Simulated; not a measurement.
**From PBE to G0W0: Sb2Se3 (quintuple layer)**

How far does one-shot GW move the PBE gap of Sb2Se3 (quintuple layer)?

Program: an electronic-structure code. Level of theory: PBE, then G0W0 on it, plane waves, PAW. Results are calculated unless marked as measured.

## (1) Set-up

The cell holds 5 atoms: 3 Se and 2 Sb. Cell: a = 4.060 Å, b = 4.060 Å, c = 41.200 Å, α = 90.0°, β = 90.0°, γ = 120.0°. Vacuum lies along c.

The start is a generated structure, not a measured one. Spin-orbit coupling is left out unless a step names it. The Coulomb interaction is cut off across the vacuum.

## (2) Relaxation

The structure is relaxed first.

This step: DFT, PBE, plane waves, PAW; PAW set soft_1.

The input, input.yaml:

```yaml
crystal:
  lattice:
    - [4.06, 0.0, 0.0]
    - [-2.03, 3.5160631394, 0.0]
    - [0.0, 0.0, 41.2]
  atoms:
    - { symbol: Se, position: [0.0, 0.0, 0.5] }
    - { symbol: Sb, position: [0.3333333333, 0.6666666667, 0.5461165049] }
    - { symbol: Sb, position: [0.6666666667, 0.3333333333, 0.4538834951] }
    - { symbol: Se, position: [0.6666666667, 0.3333333333, 0.5849514563] }
    - { symbol: Se, position: [0.3333333333, 0.6666666667, 0.4150485437] }
  periodic: [true, true, false]
kpoints:
  mp_grid: { grid: [6, 6, 1] }
hamiltonian:
  xc: pbe
  pseudopotentials: { kind: paw, paw: { folder: soft_1 } }
scf:
  occupations: { method: fermi_dirac, width: 0.02 }
relax:
  f_tol: 0.01
  max_steps: 100
  cell: {}
```

Run with:

```bash
dft run input.yaml --threads 4 --pin off --max-ram 17510MiB --backend cpu --events-out ev --progress --plain --runs-dir out
```

Numbers of over 12 decimals in the logs are rounded to 6 here.

Log:

```text
Engine: dft, aarch64-unknown-linux-gnu
Pseudopotentials: kind: paw
Pseudopotential: Se, paw, valence charge 16, recommended cutoff 420 eV (normal), soft_1/Se.paw
Pseudopotential: Sb, paw, valence charge 15, recommended cutoff 420 eV (normal), soft_1/Sb.paw
Functional definition: PBE
  parameter kappa = 0.804
  parameter beta = 0.066725
  exchange = pbe_x(kappa = kappa, mu = beta*pi^2/3)
  correlation = pbe_c(beta = beta)
Crystal: 5 atoms, lattice volume = 588.139 Å³
Basis set: ecut = 420 eV, 11489 PW (Γ), exchange–correlation on 60×60×576 points (8 copies of the dense FFT grid, shifted against one another)
Bands: 47, of which v1, the nominal top of the filled ones, is band 39 counted from 1 (38 counted from 0)
Symmetry: 12 space group operations
Space group: P-3m1 (ITA 164), of the structure as read, at distance tolerance 8.4e-5 Å
k-points: 7 of 36
Non-local potential: Se, projectors of the file, l = 0: 2, l = 1: 2, l = 2: 3, l = 3: 1
Non-local potential: Sb, projectors of the file, l = 0: 2, l = 1: 2, l = 2: 2, l = 3: 1
PAW form: soft (Blöchl's): semilocal exchange-correlation on the pseudo side does not see the compensation charge
PAW one-centre angular grid: Se, 590 points (default); XC on 64 Gauss nodes
PAW one-centre angular grid: Sb, 590 points (default); XC on 64 Gauss nodes
Initial density: superposition of atomic densities (neutral atoms: chi_scale 0, normalization atom)
Initial wavefunctions: pseudopotential atomic-orbital guess
Functional: x = pbe(κ = 0.804, μ = 0.219515), c = pbe(β = 0.066725)
SCF iter   1: F=—  HF=-29378.292459 eV  |F-HF|=—  |Δ(HF+E_count)|=         —  Δρ=1.38e-2  dr2=2.75e0  ethr=3.10e-3  ⟨swp⟩=15.1  Hψ=1807  notcnv=0
preconditioner: auto → Resta (q_TF=auto, 1.948 Å⁻¹)  ε∞=1.8  [insulator: Δε(μ)=1.121 eV  Ē_g=9.108 eV  σ=0.020 eV  W_gap=1.00  n_scr=90 (ndim 8)  ℏωp=8.1 eV  f_vac=0.744  D(μ)=0.00/eV (n_scr^D=0)  ε∞_Penn≈1.8  vacuum switching on, ρ_ref=6.0e-3 e/Å³]
SCF iter   2: F=—  HF=-29377.980901 eV  |F-HF|=—  |Δ(HF+E_count)|=   3.12e-1  Δρ=8.22e-3  dr2=2.86e0  ethr=3.10e-3  ⟨swp⟩=4.1  Hψ=614  notcnv=0  defer=11
SCF iter   3: F=—  HF=-29377.802377 eV  |F-HF|=—  |Δ(HF+E_count)|=   1.79e-1  Δρ=5.63e-3  dr2=9.88e-1  ethr=3.10e-3  ⟨swp⟩=3.9  Hψ=539  notcnv=0  defer=11
SCF iter   4: F=—  HF=-29377.709323 eV  |F-HF|=—  |Δ(HF+E_count)|=   9.31e-2  Δρ=2.87e-3  dr2=1.30e-1  ethr=1.27e-3  ⟨swp⟩=2.6  Hψ=474  notcnv=0  defer=11
SCF iter   5: F=—  HF=-29377.697644 eV  |F-HF|=—  |Δ(HF+E_count)|=   1.17e-2  Δρ=6.69e-4  dr2=3.69e-3  ethr=1.67e-4  ⟨swp⟩=3.1  Hψ=501  notcnv=0  defer=11
SCF iter   6: F=—  HF=-29377.697676 eV  |F-HF|=—  |Δ(HF+E_count)|=   3.14e-5  Δρ=1.35e-4  dr2=1.06e-4  ethr=4.73e-6  ⟨swp⟩=2.0  Hψ=450  notcnv=0  defer=11
SCF iter   7: F=—  HF=-29377.697714 eV  |F-HF|=—  |Δ(HF+E_count)|=   3.81e-5  Δρ=3.87e-5  dr2=8.51e-6  ethr=1.36e-7  ⟨swp⟩=3.1  Hψ=523  notcnv=0  defer=11
SCF iter   8: F=—  HF=-29377.697800 eV  |F-HF|=—  |Δ(HF+E_count)|=   8.64e-5  Δρ=6.15e-6  dr2=2.91e-7  ethr=1.09e-8  ⟨swp⟩=2.9  Hψ=617  notcnv=0  defer=11
SCF iter   9: F=-29377.697800 eV  HF=-29377.697800 eV  |F-HF|=2.83e-8  |Δ(HF+E_count)|=   1.08e-7  Δρ=1.91e-6  dr2=1.78e-8  ethr=1.28e-10  ⟨swp⟩=7.0  Hψ=1432  notcnv=0
SCF 1 converged in 9 iterations: F = -29377.697800 eV  dr2 = 1.78e-8
  greatest PAW one-centre occupation: 1.000 electrons in one spin orbital (limit 2), on the Se atom at site 0 (counted from 0), in its partial waves of l = 2
relax step   1: F+E_penalty+E_count = -29377.69780036 eV  Δ(F+E_penalty+E_count) = +0.000e0 eV  max|allowed force component| = 3.042e-1 eV/Å  Δτ_max = 0.0000 Å  P = -0.579 N/m  Ω = 588.139 Å³  fix = [c, alpha, beta]  reactions: c -0.000 N/m  (9 SCF iters, dr2 threshold 1.00e-7 eV, accepted)
[...]
relax step   2: F+E_penalty+E_count = -29377.68101895 eV  Δ(F+E_penalty+E_count) = +1.678e-2 eV  max|allowed force component| = 4.528e-1 eV/Å  Δτ_max = 0.1346 Å  P = +0.857 N/m  Ω = 592.066 Å³  energy of the carried Pulay correction = -7.381e-5 eV  fix = [c, alpha, beta]  (7 SCF iters, dr2 threshold 5.00e-7 eV, rejected (line search))
[...]
relax step   3: F+E_penalty+E_count = -29377.71123705 eV  Δ(F+E_penalty+E_count) = -1.344e-2 eV  max|allowed force component| = 2.743e-3 eV/Å  Δτ_max = 0.0513 Å  P = -0.056 N/m  Ω = 589.506 Å³  energy of the carried Pulay correction = -2.575e-5 eV  fix = [c, alpha, beta]  reactions: c -0.000 N/m  (11 SCF iters, accepted)
[...]
relax step   4: F+E_penalty+E_count = -29377.71126507 eV  Δ(F+E_penalty+E_count) = -2.803e-5 eV  max|allowed force component| = 3.086e-4 eV/Å  Δτ_max = 0.0004 Å  P = -0.020 N/m  Ω = 589.126 Å³  energy of the carried Pulay correction = -1.860e-5 eV  fix = [c, alpha, beta]  reactions: c -0.000 N/m  (6 SCF iters, dr2 threshold 2.76e-9 eV, accepted)
[...]
relax step   5: F+E_penalty+E_count = -29377.71128512 eV  Δ(F+E_penalty+E_count) = -2.005e-5 eV  max|allowed force component| = 3.045e-4 eV/Å  Δτ_max = 0.0000 Å  P = -0.020 N/m  Ω = 589.126 Å³  fix = [c, alpha, beta]  reactions: c -0.000 N/m  stress off target by 1.99e-2 N/m on what of the cell is left free  SCF on the basis re-selected at this cell (its energy is not comparable with the rows above)  (8 SCF iters)
basis re-selected at this cell: Δ(F+E_penalty+E_count) = -2.005e-5 eV, ΔP = +0.000 N/m vs the last step (what re-selecting the basis moved, of the pressure what is left beyond the Pulay correction that the steps carried, after the strain that the cell walked since its last selection, with what the two solves' SCF thresholds leave and, on support functions, any second-order correction that the steps lacked; it is no m [...]
SCF converged after 8 iterations
Free energy (F): -29377.711285 eV
Harris-Foulkes:  -29377.711285 eV  (|F-HF|=7.60e-10)
Internal energy: -29377.711285 eV  (E = F + TS)
E sigma→0 (E₀):  -29377.711285 eV
Fermi energy:    -5.271930 eV
--- Per-component energies (eV) ---
  E_band       = -2581.696164
  E_kinetic    = 651.412444
  E_local      = -294930.066300  (includes V_loc(G=0)·N_el)
  E_nonlocal   = -286.958881
  E_hartree    = 146851.513107
  E_xc         = -453.380987
  E_vxc        = -452.500661  (∫ρ·V_xc dr)
  E_paw        = -15470.328435  (= ΣΔE_a)
  E_vpaw       = -1266.608362  (= ΣTr[D̂ρ^β])
  E_aug_tail   = -0.000832  (compensation charges beyond the density's cutoff)
  E_ewald      = 134260.098598
  E_smearing   = -0.000000  (= −TS)
  E_closure    = -0.000000  (closes the sum)
  Σ components = -29377.711285   (vs F -29377.711285, Δ=0.00e0)
--- Forces (eV/Å), atoms counted from 1 ---
  atom   1  Se    -0.00000000     0.00000000     0.00000000
  atom   2  Sb    -0.00000000    -0.00000000    -0.00030450
  atom   3  Sb     0.00000000     0.00000000     0.00030450
  atom   4  Se     0.00000000    -0.00000000    -0.00019286
  atom   5  Se    -0.00000000     0.00000000     0.00019286
  max |Σ_I F_I| component: 3.70e-17 eV/Å
--- 2D stress c σ (N/m, compression-positive) ---
       -0.019867      -0.000000       0.000000
       -0.000000      -0.019867       0.000000
        0.000000       0.000000      -0.000000
  P = ½ c Tr σ = -0.0199 N/m
--- Relaxed structure (4 steps of the walk, 3 accepted, 1 SCFs on fresh bases) ---
  F+E_penalty+E_count = -29377.71128512 eV   max|allowed force component| = 3.045e-4 eV/Å   (the final SCF, on the basis selected at the relaxed cell)
  cell:  # Å, volume = 589.1260 Å³
    - [4.063406, 0.0, 0]
    - [-2.031703, 3.519012, 0]
    - [0, 0, 41.2]
  atoms:
    - { symbol: Se, position: [0, 0, 0.5] }
    - { symbol: Sb, position: [0.333333, 0.666667, 0.545971] }
    - { symbol: Sb, position: [0.666667, 0.333333, 0.454029] }
    - { symbol: Se, position: [0.666667, 0.333333, 0.583718] }
    - { symbol: Se, position: [0.333333, 0.666667, 0.416282] }
```

Run time: 12 s. Hardware: 4 threads of Arm Neoverse V2, shared host; peak memory 1 GiB; 44 s of CPU time.

The steps of the relaxation:

| step | energy less that of the first step (eV) | largest force component (eV/Å) | volume (Å³) |
| --- | --- | --- | --- |
| 1 | 0.0000 | 0.3042 | 588.14 |
| 2 | 0.0168 | 0.4528 | 592.07 |
| 3 | -0.0134 | 0.0027 | 589.51 |
| 4 | -0.0135 | 0.0003 | 589.13 |
| 5* | -0.0135 | 0.0003 | 589.13 |

Relaxation steps marked * repeat the geometry before them on a plane-wave basis chosen anew for their cell, so energy and pressure can jump there. Relaxation step 2 was tried and not accepted.

The run keeps the 12 symmetry operations that it works with, so distortions that break them were not tested.

| cell as run | before | after | change |
| --- | --- | --- | --- |
| a (Å) | 4.060 | 4.063 | +0.1 % |
| b (Å) | 4.060 | 4.063 | +0.1 % |

The atoms that moved most (Å, along periodic axes as changes of fractional coordinates times the final cell, across vacuum about the mean position):

| atom | dx | dy | dz | length |
| --- | --- | --- | --- | --- |
| Se5 | 0.000 | 0.000 | 0.051 | 0.051 |
| Se4 | 0.000 | 0.000 | -0.051 | 0.051 |
| Sb2 | 0.000 | 0.000 | -0.006 | 0.006 |
| Sb3 | 0.000 | 0.000 | 0.006 | 0.006 |

The relaxed structure:

```xyz
5
Lattice="4.0634 0.0000 0.0000 -2.0317 3.5190 0.0000 0.0000 0.0000 41.2000" Properties=species:S:1:pos:R:3
Se    0.0000    0.0000   20.6000
Sb    0.0000    2.3460   22.4940
Sb    2.0317    1.1730   18.7060
Se    2.0317    1.1730   24.0492
Se    0.0000    2.3460   17.1508
```

## (3) Bands along the symmetry lines

Levels along a band path and on the mesh show where this functional puts the band edges.

The cell differs from the one that the last finished run ended in (c 41.200 → 37.000 Å).

The input, input.yaml:

```yaml
crystal:
  lattice:
    - [4.0634055082, 0.0, 0.0]
    - [-2.0317027541, 3.519012396, 0.0]
    - [0.0, 0.0, 37.0]
  atoms:
    - { symbol: Se, position: [0.0, 0.0, 0.5] }
    - { symbol: Sb, position: [0.3333333333, 0.6666666667, 0.5511895415] }
    - { symbol: Sb, position: [0.6666666667, 0.3333333333, 0.4488104585] }
    - { symbol: Se, position: [0.6666666667, 0.3333333333, 0.5932210228] }
    - { symbol: Se, position: [0.3333333333, 0.6666666667, 0.4067789772] }
  periodic: [true, true, false]
kpoints:
  mp_grid: { grid: [6, 6, 1] }
  band_path:
    path:
      - [0, 0, 0]
      - [0.5, 0, 0]
      - [0.3333333333333, 0.3333333333333, 0]
      - [0, 0, 0]
    npoints: 10
hamiltonian:
  xc: pbe
  pseudopotentials: { kind: paw, paw: { folder: soft_1 } }
scf:
  occupations: { method: fermi_dirac, width: 0.02 }
  n_extra_bands: 5
output:
  eigenvalues: true
  forces: true
  stress: true
  write_density: true
  write_potential: true
  elf: true
  volumetric_format: npy
```

Log:

```text
[...]
Crystal: 5 atoms, lattice volume = 529.069 Å³
Basis set: ecut = 420 eV, 10299 PW (Γ), exchange–correlation on 60×60×500 points (8 copies of the dense FFT grid, shifted against one another)
Bands: 44, of which v1, the nominal top of the filled ones, is band 39 counted from 1 (38 counted from 0)
Symmetry: 12 space group operations
[...]
k-points: 7 of 36
[...]
SCF iter   1: F=—  HF=-29378.300282 eV  |F-HF|=—  |Δ(HF+E_count)|=         —  Δρ=1.44e-2  dr2=2.54e0  ethr=3.10e-3  ⟨swp⟩=16.7  Hψ=1609  notcnv=0
[...]
SCF iter   9: F=-29377.711283 eV  HF=-29377.711283 eV  |F-HF|=6.44e-9  |Δ(HF+E_count)|=   2.32e-7  Δρ=2.14e-6  dr2=2.83e-8  ethr=1.28e-10  ⟨swp⟩=22.9  Hψ=3041  notcnv=0
SCF 1 converged in 9 iterations: F = -29377.711283 eV  dr2 = 2.83e-8
  Residual-converged pass: ⟨swp⟩=1.1  Hψ=337  notcnv=0  max |occ|·‖R‖ = 7.0e-9 eV (tolerance 1.0e-8 eV)  dr2=2.83e-8  dr2_onsite=9.84e-9  max |Δocc| = 1.7e-16
[...]
NSCF: frozen V_eff on 31 k-points
SCF converged after 9 iterations
Free energy (F): -29377.711283 eV
[...]
Internal energy: -29377.711283 eV  (E = F + TS)
E sigma→0 (E₀):  -29377.711283 eV
Fermi energy:    -5.272034 eV
[...]
--- Forces (eV/Å), atoms counted from 1 ---
  atom   1  Se     0.00000000     0.00000000     0.00000000
  atom   2  Sb     0.00000000    -0.00000000    -0.00029967
  atom   3  Sb     0.00000000     0.00000000     0.00029967
  atom   4  Se     0.00000000     0.00000000    -0.00019695
  atom   5  Se     0.00000000    -0.00000000     0.00019695
  max |Σ_I F_I| component: 2.31e-18 eV/Å
--- 2D stress c σ (N/m, compression-positive) ---
       -0.019737       0.000000       0.000000
       -0.000000      -0.019737      -0.000000
        0.000000       0.000000       0.000000
  P = ½ c Tr σ = -0.0197 N/m
--- Band table (eV; the first three rows and the last of 7) ---
  k-point 0: bands = [... 35 lower, -6.6108, -6.6108, -6.4926, -5.8558, -4.9514, -3.9276, -3.9276, -3.1053, ... 1 higher]
  k-point 1: bands = [... 35 lower, -7.2573, -6.5202, -5.9901, -5.6288, -4.2432, -3.5611, -3.4731, -3.0287, ... 1 higher]
  k-point 2: bands = [... 35 lower, -7.3268, -7.0566, -6.6704, -5.7282, -4.2235, -3.2468, -2.9513, -2.3664, ... 1 higher]
  k-point 6: bands = [... 35 lower, -8.2563, -7.3234, -6.0367, -6.0367, -3.6336, -2.7914, -2.7914, -1.5313, ... 1 higher]
```

Wall time 6 s (4 threads); peak memory 1 GiB.

This step gave:

| Property | Result |
| --- | --- |
| filled bands | 39 |
| gap | 0.5547 eV |
| valence top at | k = (0.250, 0.000, 0.000) |
| conduction bottom at | Γ |
| least direct gap | 0.9044 eV |
| cell height | 37.00 Å |
| thickness between outer atoms | 6.898 Å |
| ionisation potential (top face) | 5.506 eV |
| electron affinity (top face) | 4.951 eV |

Over mesh and path the gap is 0.555 eV, from k = (0.250, 0.000, 0.000) to k = Γ. The least direct gap found is 0.904 eV, at k = Γ.

The electronic bands at the labelled points (eV, zero at the top of the highest nominally filled band):

| point | band 36 | band 37 | band 38 | band 39 | band 40 | band 41 | band 42 | band 43 |
| --- | --- | --- | --- | --- | --- | --- | --- | --- |
| Γ | -1.10 | -1.10 | -0.99 | -0.35 | 0.55 | 1.58 | 1.58 | 2.40 |
| halfway | -1.69 | -1.20 | -1.07 | 0.00 | 1.27 | 2.16 | 2.43 | 2.98 |
| M | -2.15 | -1.50 | -1.27 | -0.57 | 1.30 | 2.29 | 2.40 | 3.25 |
| halfway | -2.64 | -1.55 | -0.96 | -0.29 | 1.95 | 2.00 | 2.69 | 3.66 |
| K | -2.75 | -1.82 | -0.53 | -0.53 | 1.87 | 2.71 | 2.71 | 3.97 |
| halfway | -2.07 | -1.31 | -0.43 | -0.23 | 1.72 | 2.01 | 2.52 | 2.87 |
| Γ | -1.10 | -1.10 | -0.99 | -0.35 | 0.55 | 1.58 | 1.58 | 2.40 |

Valence density in the ca plane at fractional y = 0.333, with atoms of Sb and Se within 0.2 Å of it. It is the smooth field of the valence electrons, not physical close to the nuclei.

Ten steps, logarithmic in the rise over the least value, from '0' (0 e/Å³) to '9' (41 e/Å³), each cell a mean:
```
00000000000000000000001111000000000001111000
00000000000000000000001343100000000012332100
00000000000000000000013565310000000013785210
00000000000000000000013676310000000014996210
00000000000000000000013565310000000013674200
00000000000000000000001232100000000011222100
00000000000000000000001111000000000001111000
00000000000000000000000000000000000000000000
00000000000000000001100000000111011000000000
00000000000000000000100000000111001000000000
00000000000000000000000000000000000000000000
```
Columns run along c (16.0 Å, from fractional 0.21 to 0.64 of the cell), rows up along a (4.1 Å). Atoms in or near the plane, at fractional coordinates: Sb at (0.45, 0.67), Se at (0.59, 0.67).

ELF in the ca plane at fractional y = 0.333, with atoms of Sb and Se within 0.2 Å of it. It is the smooth field of the valence electrons, not physical close to the nuclei.

Values, 6 rows by 16 columns, each cell a mean:
```
0.00 0.00 0.00 0.00 0.00 0.03 0.19 0.34 0.37 0.40 0.27 0.17 0.21 0.63 0.76 0.63
0.00 0.00 0.00 0.00 0.00 0.00 0.03 0.23 0.20 0.28 0.22 0.03 0.22 0.61 0.47 0.79
0.00 0.00 0.00 0.00 0.00 0.01 0.05 0.24 0.24 0.33 0.21 0.05 0.21 0.65 0.59 0.77
0.00 0.00 0.00 0.00 0.00 0.06 0.30 0.43 0.38 0.36 0.35 0.25 0.25 0.55 0.71 0.51
0.00 0.00 0.00 0.00 0.01 0.19 0.61 0.66 0.29 0.20 0.64 0.49 0.38 0.29 0.16 0.06
0.00 0.00 0.00 0.00 0.01 0.16 0.56 0.62 0.31 0.23 0.59 0.44 0.36 0.33 0.31 0.14
```
Columns run along c (16.0 Å, from fractional 0.21 to 0.64 of the cell), rows up along a (4.1 Å). Atoms in or near the plane, at fractional coordinates: Sb at (0.45, 0.67), Se at (0.59, 0.67).

(Part 1 of 2 ends here.)

[Paths, hosts, dates, memory and timing lines, banners, echoed tables and standing remarks are left out of the program output.]

[Logs are printed without paths, hosts, clocks, repeated set-up lines and the standing remarks that a program may print on its own settings, such as how far it seeks lower states.]

[Runs of the session that timed out or met a known fault of the program may be left out.]

[Cells called generated may have been cut or substituted from an entry of the Crystallography Open Database or the Materials Project.]

[Hosts, paths, dates, database ids (printed as entryN), source tags and the programs' standing remarks are cut or masked in the printed files.]
